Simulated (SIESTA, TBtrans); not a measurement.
# Transport through 5 atomic layers of Ge(001), Ge-terminated, between Fe(100) leads (relaxed at zero bias, lead layers held), part 2 of 2

Aim: how much does the transmission of 5 atomic layers of Ge(001), Ge-terminated, between Fe(100) leads (relaxed at zero bias, lead layers held) hang on the level of theory, and what does each level cost? The current runs along the third cell vector; the first and last atoms are layers of the leads.

SIESTA 5.4.2 and TBtrans 5.4.2; PBE, numerical atomic orbitals (DZP), PseudoDojo norm-conserving files converted to PSML; other levels are named step by step (the session's first sound run).

So far. Step 3 (The electrode): SIESTA lists orbital radii in bohr. The longest on the lead's atoms, 6.58 bohr, is 3.48 Å, so two such orbitals overlap up to 6.96 Å; the nearest atoms of layers two apart are 10.11 Å apart. The projectors of the pseudopotentials let the Hamiltonian reach a little farther than the overlap. Step 4 (The junction at zero bias, case PBE, DZP, periodic): This run is periodic; the leads' self-energies come in only at the next step.

## (5) Transmission at zero bias, case PBE, DZP, periodic

This step: PBE, numerical atomic orbitals (DZP), PseudoDojo norm-conserving files converted to PSML; Hamiltonian of the periodic cell between leads' self-energies (TBtrans 5.4.2).

With the Hamiltonian fixed, the transmission follows on an energy grid along the real axis; no further self-consistency is needed.

Input file TBT.fdf:

```
TS.Voltage 0 eV
TBT.HS DEV.TSHS
%block TBT.k
  12 0 0 0.0
  0 12 0 0.0
  0 0 1 0.0
%endblock TBT.k
%block TBT.Contour.line
  from -1.02 eV to 1.02 eV
  delta 0.04 eV
  method mid-rule
%endblock TBT.Contour.line
TBT.T.Bulk true
TBT.DOS.Gf true
TBT.T.Eig 0
TBT.Elecs.Eta 0.0001 eV
%include DEV.fdf
```

Command:

```sh
$ OMP_NUM_THREADS=1 mpirun -n 8 tbtrans TBT.fdf > periodic.tbt0.out
```

Run time: 32 min. Hardware: 8 MPI ranks of Arm Neoverse N1, shared host; peak memory 0.62 GiB.

This step gave:

```
transmission of spin up   : 0.5888
transmission of spin down : 0.1221
open channels, spin up    : 4.037
open channels, spin down  : 1.735
conductance               : 0.3706 G₀
conductance per area      : 1.79e14 S/m²
```

Each spin. The transmission by energy, zero at the Fermi level:

```
energy (eV)     up    down
     -1.000  0.700   0.300
     -0.960  0.700   0.271
     -0.880  0.805   0.283
     -0.840  0.786   0.248
     -0.800  0.757   0.247
     -0.720  0.800   0.285
     -0.680  0.779   0.321
     -0.640  0.768   0.341
     -0.560  0.672   0.339
     -0.520  0.671   0.381
     -0.440  0.631   0.391
     -0.400  0.647   0.397
     -0.360  0.641   0.423
     -0.280  0.630   0.482
     -0.240  0.632   0.416
     -0.200  0.662   0.344
     -0.120  0.626   0.134
     -0.080  0.644  0.0892
     -0.040  0.604  0.0871
      0.000  0.589   0.122
      0.040  0.595   0.210
      0.080  0.619   0.214
      0.120  0.592   0.176
      0.200  0.616   0.179
      0.240  0.631   0.133
      0.280  0.598   0.135
      0.360  0.636   0.224
      0.400  0.644   0.215
      0.440  0.671   0.264
      0.480  0.730   0.235
      0.520  0.682   0.223
      0.560  0.679   0.243
      0.640  0.727   0.184
      0.680  0.770   0.182
      0.720  0.800   0.144
      0.800  0.788  0.0797
      0.840  0.780   0.156
      0.880  0.776   0.292
      0.960  0.814   0.291
      1.000  0.851   0.314
```

At the mean Fermi level; k in fractions of b1, b2. Transmission by k, spin up, the first 40 of 74 rows:

```csv
k1,k2,weight,t
-0.4167,0,0.01389,1.248
-0.3333,0,0.01389,1.165
-0.25,0,0.01389,0.9249
-0.1667,0,0.01389,0.4987
-0.08333,0,0.01389,1.689
0,0,0.006944,1.696
0.5,0,0.006944,1.239
-0.4167,0.08333,0.01389,0.8246
-0.3333,0.08333,0.01389,1.009
-0.25,0.08333,0.01389,1.212
-0.1667,0.08333,0.01389,0.4271
-0.08333,0.08333,0.01389,1.462
0,0.08333,0.01389,1.682
0.08333,0.08333,0.01389,1.462
0.1667,0.08333,0.01389,0.4271
0.25,0.08333,0.01389,1.212
0.3333,0.08333,0.01389,1.009
0.4167,0.08333,0.01389,0.8246
0.5,0.08333,0.01389,0.779
-0.4167,0.1667,0.01389,0.3159
-0.3333,0.1667,0.01389,0.4715
-0.25,0.1667,0.01389,0.7683
-0.1667,0.1667,0.01389,1.119
-0.08333,0.1667,0.01389,0.4317
0,0.1667,0.01389,0.4907
0.08333,0.1667,0.01389,0.4317
0.1667,0.1667,0.01389,1.119
0.25,0.1667,0.01389,0.7683
0.3333,0.1667,0.01389,0.4715
0.4167,0.1667,0.01389,0.3159
0.5,0.1667,0.01389,0.2892
-0.4167,0.25,0.01389,0.03433
-0.3333,0.25,0.01389,0.08705
-0.25,0.25,0.01389,0.07617
-0.1667,0.25,0.01389,0.7905
-0.08333,0.25,0.01389,1.203
0,0.25,0.01389,0.9234
0.08333,0.25,0.01389,1.203
0.1667,0.25,0.01389,0.7905
0.25,0.25,0.01389,0.07617
```

Mulliken DOS an atom, spin up over height of the atomic layer and energy from the Fermi level.

Values in states/eV, 22 rows by 10 columns, each cell a mean:
```
0.17 0.16 0.21 0.14 0.14 0.15 0.21 0.16 0.16 0.16
0.16 0.15 0.18 0.14 0.13 0.14 0.18 0.15 0.15 0.16
0.16 0.14 0.15 0.13 0.12 0.13 0.15 0.14 0.15 0.16
0.18 0.16 0.16 0.13 0.12 0.13 0.16 0.16 0.17 0.17
0.16 0.15 0.14 0.12 0.11 0.12 0.14 0.15 0.15 0.16
0.19 0.18 0.19 0.13 0.12 0.13 0.19 0.18 0.18 0.19
0.18 0.18 0.19 0.12 0.11 0.12 0.19 0.18 0.17 0.17
0.21 0.18 0.17 0.15 0.11 0.15 0.18 0.19 0.20 0.21
0.27 0.20 0.18 0.23 0.11 0.23 0.18 0.20 0.24 0.28
0.32 0.20 0.15 0.19 0.10 0.19 0.16 0.24 0.31 0.43
0.46 0.23 0.16 0.17 0.10 0.17 0.16 0.23 0.40 0.58
0.60 0.31 0.20 0.17 0.10 0.17 0.20 0.31 0.52 0.73
0.70 0.32 0.18 0.17 0.11 0.17 0.18 0.32 0.62 0.82
0.78 0.36 0.17 0.17 0.11 0.17 0.18 0.37 0.73 0.83
0.82 0.39 0.17 0.17 0.10 0.17 0.17 0.39 0.78 0.83
0.86 0.42 0.17 0.17 0.11 0.17 0.17 0.43 0.84 0.85
0.92 0.47 0.18 0.17 0.11 0.17 0.18 0.49 0.91 0.82
0.96 0.51 0.20 0.17 0.12 0.17 0.19 0.53 0.96 0.83
1.05 0.56 0.20 0.18 0.12 0.17 0.20 0.61 1.10 0.89
1.15 0.59 0.17 0.17 0.12 0.17 0.17 0.60 1.11 0.96
1.54 0.72 0.16 0.18 0.14 0.18 0.16 0.71 1.48 1.49
2.01 1.10 0.16 0.20 0.17 0.20 0.15 1.07 1.91 2.54
```
Columns: height of the atomic layer (Å) from 9.18 to 22.6 (not evenly spaced); rows upwards: energy from the Fermi level (eV) from -1 to 1.

At the mean Fermi level; k in fractions of b1, b2. Transmission by k, spin down, the first 40 of 74 rows:

```
      k1       k2    weight         t
 -0.4167        0   0.01389    0.2045
 -0.3333        0   0.01389    0.2549
   -0.25        0   0.01389    0.2624
 -0.1667        0   0.01389    0.1381
-0.08333        0   0.01389    0.2478
       0        0  0.006944    0.4869
     0.5        0  0.006944    0.1464
 -0.4167  0.08333   0.01389   0.08494
 -0.3333  0.08333   0.01389    0.1299
   -0.25  0.08333   0.01389    0.2241
 -0.1667  0.08333   0.01389    0.1867
-0.08333  0.08333   0.01389    0.9619
       0  0.08333   0.01389    0.2495
 0.08333  0.08333   0.01389    0.9619
  0.1667  0.08333   0.01389    0.1867
    0.25  0.08333   0.01389    0.2241
  0.3333  0.08333   0.01389    0.1299
  0.4167  0.08333   0.01389   0.08494
     0.5  0.08333   0.01389    0.1172
 -0.4167   0.1667   0.01389  0.001274
 -0.3333   0.1667   0.01389   0.03161
   -0.25   0.1667   0.01389   0.02206
 -0.1667   0.1667   0.01389   0.01011
-0.08333   0.1667   0.01389    0.1873
       0   0.1667   0.01389    0.1399
 0.08333   0.1667   0.01389    0.1873
  0.1667   0.1667   0.01389   0.01011
    0.25   0.1667   0.01389   0.02206
  0.3333   0.1667   0.01389   0.03161
  0.4167   0.1667   0.01389  0.001274
     0.5   0.1667   0.01389    0.1329
 -0.4167     0.25   0.01389   4.47e-4
 -0.3333     0.25   0.01389  0.003234
   -0.25     0.25   0.01389   0.01806
 -0.1667     0.25   0.01389   0.02925
-0.08333     0.25   0.01389    0.1848
       0     0.25   0.01389    0.2225
 0.08333     0.25   0.01389    0.1848
  0.1667     0.25   0.01389   0.02925
    0.25     0.25   0.01389   0.01806
```

Mulliken DOS an atom, spin down over height of the atomic layer and energy from the Fermi level.

Ten even steps from '0' (0.08 states/eV) to '9' (3.24 states/eV), each cell a mean:
```
1200000211
1200000211
0100000100
1911000301
0100000100
0100000100
0200000200
0200000200
0200000200
1800001710
1500000610
1400000310
1200000210
1200000211
1100000111
1100000111
1200000222
2200000222
2200000223
2200000223
2200000233
2200000223
```
Columns: height of the atomic layer (Å) from 9.18 to 22.6 (not evenly spaced); rows upwards: energy from the Fermi level (eV) from -1 to 1.

Each spin. Table of open channels of the lead by energy, zero at the Fermi level:

```csv
energy (eV),up,down
-1.000,5.36,4.30
-0.960,5.45,4.46
-0.880,5.33,5.26
-0.840,5.25,5.15
-0.800,5.14,5.37
-0.720,4.79,5.26
-0.680,4.73,5.29
-0.640,4.62,4.96
-0.560,4.70,4.62
-0.520,4.62,4.15
-0.440,4.48,4.02
-0.400,4.62,3.68
-0.360,4.62,3.49
-0.280,4.37,2.77
-0.240,4.23,2.40
-0.200,4.18,2.15
-0.120,4.20,1.93
-0.080,4.48,1.85
-0.040,4.15,1.73
0.000,4.04,1.73
0.040,3.92,1.73
0.080,3.73,1.68
0.120,3.10,1.73
0.200,2.66,1.57
0.240,2.46,1.57
0.280,2.27,1.54
0.360,2.01,1.57
0.400,1.98,1.73
0.440,1.98,1.79
0.520,2.08,1.91
0.560,2.13,1.97
0.640,2.13,2.00
0.680,2.13,2.14
0.720,2.19,2.19
0.800,2.19,2.52
0.840,2.21,2.80
0.880,2.27,3.16
0.960,2.27,3.41
1.000,2.27,3.75
```

Each spin; device region. Density of states against energy, zero at the Fermi level; read off at these points; values in states/eV:

| energy (eV) | up | down |
| --- | --- | --- |
| -1.000 | 17.3 | 11.1 |
| -0.960 | 19.9 | 10.1 |
| -0.920 | 15.0 | 10.5 |
| -0.800 | 9.57 | 10.5 |
| -0.720 | 10.0 | 9.68 |
| -0.600 | 8.28 | 8.87 |
| -0.520 | 8.08 | 7.94 |
| -0.440 | 7.61 | 6.93 |
| -0.320 | 7.22 | 6.78 |
| -0.240 | 6.81 | 7.89 |
| -0.160 | 6.47 | 5.44 |
| -0.040 | 5.78 | 7.60 |
| 0.000 | 5.04 | 12.3 |
| 0.040 | 4.61 | 9.89 |
| 0.160 | 3.30 | 26.4 |
| 0.240 | 3.48 | 3.87 |
| 0.320 | 2.92 | 5.90 |
| 0.440 | 2.60 | 5.19 |
| 0.520 | 2.40 | 4.23 |
| 0.600 | 2.15 | 4.13 |
| 0.720 | 2.36 | 4.35 |
| 0.800 | 2.18 | 5.65 |
| 0.920 | 2.49 | 8.44 |
| 1.000 | 2.34 | 7.68 |

The conductance is 0.371 G0. By hand: With G0 = 2e²/h = 77.48 µS, G = 0.371 × 77.48 µS = 28.7 µS, a resistance of 34.8 kΩ a cell. Per area that is a resistance of 0.00558 Ω µm².

## (6) The junction at zero bias, case basis SZP

This step: PBE, numerical atomic orbitals (SZP), PseudoDojo norm-conserving files converted to PSML; periodic run of the junction (SIESTA 5.4.2).

Changed here: basis SZP. A smaller basis is cheaper as a rule and a larger one more complete; the conductance shows what that is worth. The electrode was run again at this level first.

Input file DEV.fdf:

```
SystemLabel DEV
NumberOfAtoms 39
NumberOfSpecies 2
%block ChemicalSpeciesLabel
  1 26 Fe
  2 32 Ge
%endblock ChemicalSpeciesLabel
LatticeConstant 1.0 Ang
%block LatticeVectors
  4.002224 0.000000 0.000000
  0.000000 4.002224 0.000000
  0.000000 0.000000 31.809970
%endblock LatticeVectors
AtomicCoordinatesFormat Ang
%block AtomicCoordinatesAndAtomicSpecies
  0.000000 0.000000 0.707500 1
  2.001112 2.001112 0.707500 1
  2.001112 0.000000 2.122500 1
  0.000000 2.001112 2.122500 1
  0.000000 0.000000 3.537500 1
  2.001112 2.001112 3.537500 1
  2.001112 0.000000 4.952500 1
  0.000000 2.001112 4.952500 1
  0.000000 0.000000 6.367500 1
  2.001112 2.001112 6.367500 1
  2.001112 0.000000 7.782500 1
  0.000000 2.001112 7.782500 1
  0.000000 0.000000 9.183607 1
  2.001112 2.001112 9.185432 1
  2.001112 0.000000 10.583001 1
  0.000000 2.001112 10.582625 1
  0.000000 0.000000 12.025570 2
  2.001112 0.000001 13.691972 2
  2.001112 2.001113 15.198527 2
  0.000001 2.001112 16.704791 2
  0.000000 0.000000 18.375491 2
  2.001109 -0.000000 19.818598 1
  -0.000000 2.001112 19.819486 1
  0.000027 0.000003 21.220514 1
  2.001112 2.001112 21.219396 1
  2.001111 -0.000000 22.624111 1
  -0.000001 2.001112 22.626178 1
  0.000000 0.000000 24.027470 1
  2.001112 2.001112 24.027470 1
  2.001112 0.000000 25.442470 1
  0.000000 2.001112 25.442470 1
  0.000000 0.000000 26.857470 1
  2.001112 2.001112 26.857470 1
  2.001112 0.000000 28.272470 1
  0.000000 2.001112 28.272470 1
  0.000000 0.000000 29.687470 1
  2.001112 2.001112 29.687470 1
  2.001112 0.000000 31.102470 1
  0.000000 2.001112 31.102470 1
%endblock AtomicCoordinatesAndAtomicSpecies
%block DM.InitSpin
  1 2.50
  2 2.50
  3 2.50
  4 2.50
  5 2.50
  6 2.50
  7 2.50
  8 2.50
  9 2.50
  10 2.50
  11 2.50
  12 2.50
  13 2.50
  14 2.50
  15 2.50
  16 2.50
  22 2.50
  23 2.50
  24 2.50
  25 2.50
  26 2.50
  27 2.50
  28 2.50
  29 2.50
  30 2.50
  31 2.50
  32 2.50
  33 2.50
  34 2.50
  35 2.50
  36 2.50
  37 2.50
  38 2.50
  39 2.50
%endblock DM.InitSpin
XC.Functional GGA
XC.Authors PBE
PAO.BasisSize SZP
PAO.EnergyShift 0.01 Ry
PAO.SplitNorm 0.15
Mesh.Cutoff 300 Ry
ElectronicTemperature 300 K
Spin polarized
MaxSCFIterations 200
SCF.MustConverge true
SCF.DM.Tolerance 0.0001
SCF.H.Tolerance 0.001 eV
SCF.Mixer.Method Pulay
SCF.Mixer.Weight 0.05
SCF.Mixer.History 10
WriteMullikenPop 1
%block kgrid.MonkhorstPack
  6 0 0 0.0
  0 6 0 0.0
  0 0 2 0.0
%endblock kgrid.MonkhorstPack
%block TS.Elecs
  Left
  Right
%endblock TS.Elecs
%block TS.Elec.Left
  HS ELEC.TSHS
  DM-init bulk
  chemical-potential Left
  semi-inf-direction -A3
  electrode-position 1
  bulk true
  Eta 0.0001 eV
  Out-of-core true
  tbt.Out-of-core false
%endblock TS.Elec.Left
%block TS.Elec.Right
  HS ELEC.TSHS
  DM-init bulk
  chemical-potential Right
  semi-inf-direction +A3
  electrode-position end -1
  bulk true
  Eta 0.0001 eV
  Out-of-core true
  tbt.Out-of-core false
%endblock TS.Elec.Right
%block TS.ChemPots
  Left
  Right
%endblock TS.ChemPots
%block TS.ChemPot.Left
  mu V/2
  contour.eq
    begin
      C-Left
      T-Left
    end
%endblock TS.ChemPot.Left
%block TS.Contour.C-Left
  part circle
  from -110.0 eV + V/2 to -10 kT + V/2
  points 40
  method g-legendre
%endblock TS.Contour.C-Left
%block TS.Contour.T-Left
  part tail
  from prev to inf
  points 10
  method g-fermi
%endblock TS.Contour.T-Left
%block TS.ChemPot.Right
  mu -V/2
  contour.eq
    begin
      C-Right
      T-Right
    end
%endblock TS.ChemPot.Right
%block TS.Contour.C-Right
  part circle
  from -110.0 eV - V/2 to -10 kT - V/2
  points 40
  method g-legendre
%endblock TS.Contour.C-Right
%block TS.Contour.T-Right
  part tail
  from prev to inf
  points 10
  method g-fermi
%endblock TS.Contour.T-Right
TS.Elecs.Neglect.Principal true
TS.Contours.Eq.Pole 2.5 eV
%block TS.Contours.nEq
  neq
%endblock TS.Contours.nEq
%block TS.Contour.nEq.neq
  part line
  from -|V|/2 - 5 kT to |V|/2 + 5 kT
  delta 0.02 eV
  method mid-rule
%endblock TS.Contour.nEq.neq
Diag.ParallelOverK true
SaveElectrostaticPotential true
DM.UseSaveDM true
SolutionMethod diagon
TS.HS.Save true
```

Command:

```sh
$ OMP_NUM_THREADS=1 mpirun -n 8 siesta DEV.fdf > szp.scf0.out
```

It took 15 min on 8 MPI ranks; peak memory 2.3 GiB.

Numbers from this step:

| Quantity | Value |
| --- | --- |
| free energy | -128053.4842 eV |
| Fermi energy | -4.060 eV |
| orbitals | 512 |

Mulliken moment by element, in μB:

```
element  atoms   mean  spread (r.m.s.)  least  largest
     Fe     34   2.22             0.15   2.10     2.62
     Ge      5  -0.07             0.13  -0.23     0.03
```

The atoms farthest from the mean of their element:

| atom | x, y, z (Å) | Mulliken moment (μB) |
| --- | --- | --- |
| Fe23 | 0.00, 2.00, 19.82 | 2.62 |
| Fe15 | 2.00, 0.00, 10.58 | 2.62 |
| Fe22 | 2.00, 0.00, 19.82 | 2.61 |
| Fe16 | 0.00, 2.00, 10.58 | 2.60 |
| Ge21 | 0.00, 0.00, 18.38 | -0.23 |
| Ge17 | 0.00, 0.00, 12.03 | -0.23 |
| Fe29 | 2.00, 2.00, 24.03 | 2.10 |
| Ge18 | 2.00, 0.00, 13.69 | 0.03 |

The largest force on an atom between the electrode layers is 0.41 eV/Å.

## (7) Transmission at zero bias, case basis SZP

This step: PBE, numerical atomic orbitals (SZP), PseudoDojo norm-conserving files converted to PSML; Hamiltonian of the periodic cell between leads' self-energies (TBtrans 5.4.2).

TBT.fdf is that of step 5.

Command:

```sh
$ OMP_NUM_THREADS=1 mpirun -n 8 tbtrans TBT.fdf > szp.tbt0.out
```

It took 11 min on 8 MPI ranks; peak memory 0.51 GiB.

This step gave:

| Quantity | Value |
| --- | --- |
| transmission of spin up | 0.5684 |
| transmission of spin down | 0.1759 |
| open channels, spin up | 4.435 |
| open channels, spin down | 1.374 |
| conductance | 0.3604 G₀ |
| conductance per area | 1.74e14 S/m² |

Each spin. Transmission against energy, zero at the Fermi level:

```csv
energy (eV),up,down
-1.000,0.738,0.331
-0.920,0.740,0.265
-0.880,0.764,0.240
-0.840,0.828,0.234
-0.800,0.763,0.250
-0.720,0.749,0.285
-0.640,0.699,0.338
-0.600,0.697,0.351
-0.520,0.678,0.362
-0.440,0.633,0.393
-0.360,0.605,0.427
-0.320,0.576,0.317
-0.240,0.562,0.191
-0.160,0.603,0.0718
-0.120,0.592,0.0516
-0.040,0.548,0.126
0.000,0.568,0.176
0.040,0.570,0.146
0.080,0.603,0.165
0.120,0.570,0.101
0.160,0.573,0.146
0.240,0.534,0.133
0.320,0.625,0.190
0.360,0.637,0.198
0.440,0.678,0.199
0.520,0.693,0.222
0.600,0.706,0.249
0.640,0.736,0.184
0.720,0.745,0.118
0.800,0.744,0.137
0.880,0.800,0.317
0.920,0.828,0.346
1.000,0.902,0.346
```

The conductance is 0.360 G0, 2.7 % under that of the case PBE, DZP, periodic. Per area that is a resistance of 0.00574 Ω µm².

## (8) Levels compared

This step: transmission of one junction over levels of basis, functional and code, with cost (SIESTA post-processed).

The levels are set side by side. They share one geometry, unless a row names other leads, so they differ by the settings that each row names.

Times from shared hosts. Ladder, by row:

```
             level  program  T at E_F, sum over listed spins  conductance (G0)  r.m.s. of T(E) from the first row  core-minutes, all zero-bias steps
PBE, DZP, periodic  TBtrans                           0.7109            0.3706                                  0                              558.6
         basis SZP  TBtrans                           0.7443            0.3604                            0.09861                              210.1
```

1e-10 stands for smaller values and for energies where a level's lead has no channel. The transmission by energy, zero at the Fermi level:

| energy (eV) | PBE, DZP, periodic | basis SZP |
| --- | --- | --- |
| -1.000 | 1.000 | 1.07 |
| -0.920 | 1.04 | 1.01 |
| -0.880 | 1.09 | 1.00 |
| -0.800 | 1.00 | 1.01 |
| -0.720 | 1.09 | 1.03 |
| -0.640 | 1.11 | 1.04 |
| -0.600 | 1.07 | 1.05 |
| -0.520 | 1.05 | 1.04 |
| -0.440 | 1.02 | 1.03 |
| -0.320 | 1.08 | 0.893 |
| -0.280 | 1.11 | 0.800 |
| -0.240 | 1.05 | 0.753 |
| -0.160 | 0.834 | 0.674 |
| -0.040 | 0.691 | 0.674 |
| 0.000 | 0.711 | 0.744 |
| 0.040 | 0.805 | 0.716 |
| 0.160 | 0.764 | 0.720 |
| 0.240 | 0.765 | 0.667 |
| 0.320 | 0.811 | 0.815 |
| 0.440 | 0.935 | 0.877 |
| 0.480 | 0.965 | 0.895 |
| 0.520 | 0.905 | 0.914 |
| 0.600 | 0.945 | 0.955 |
| 0.680 | 0.952 | 0.921 |
| 0.720 | 0.944 | 0.863 |
| 0.800 | 0.868 | 0.881 |
| 0.920 | 1.11 | 1.17 |
| 1.000 | 1.16 | 1.25 |

## (9) Results

```yaml
conductance_pbe_dzp_periodic: 0.371 G₀
conductance_basis_szp: 0.360 G₀
largest_force_component_left_on_a_free_atom_in_the_relaxation_shown_at_its_settings: 0.0595 eV/Å
```

What this shows: The conductance is 0.371 G0 by PBE, DZP, periodic and spans 0.360 (basis SZP) to 0.371 G0 (PBE, DZP, periodic) over the 2 levels of the ladder counted here; side tests aren't counted. So the choice hardly matters here. In the case PBE, DZP, periodic the junction passes 13 % of what the lead's channels allow. Its spin polarisation (up − down)/(up + down) at the Fermi level is 66 %, and it runs from 48 to 76 % within 0.08 eV. Among rungs that give a conductance the cost spans 210 to 559 core-minutes on shared hosts, where costs within about 30 % count as alike and the number of cycles enters too; among the ladder's rungs the cheapest within 10 % of the conductance by PBE, DZP, periodic is basis SZP, a match at the Fermi level that need not hold over the whole curve. In the case PBE, DZP, periodic T(E), summed over spins, doesn't run one way near the Fermi level; it lies from 0.69 to 0.83 within 0.08 eV. The transverse mesh and the energy step were not refined, so the conductance is not shown to be converged. The barrier is strained to the lead's lattice, with one termination and registry; semilocal functionals give it too small a gap. Of the session's 8 records, 1 is not shown: repeated electrode runs and relaxations, cycles of the same form as earlier ones, some side tests of settings, or summaries that rest on unsound runs.

[Logs are printed without paths, hosts, clocks, repeated set-up lines and the standing remarks that a program may print on its own settings, such as how far it seeks lower states.]

[Hosts, paths, dates, database ids (printed as entryN), source tags and the programs' standing remarks are cut or masked in the printed files.]
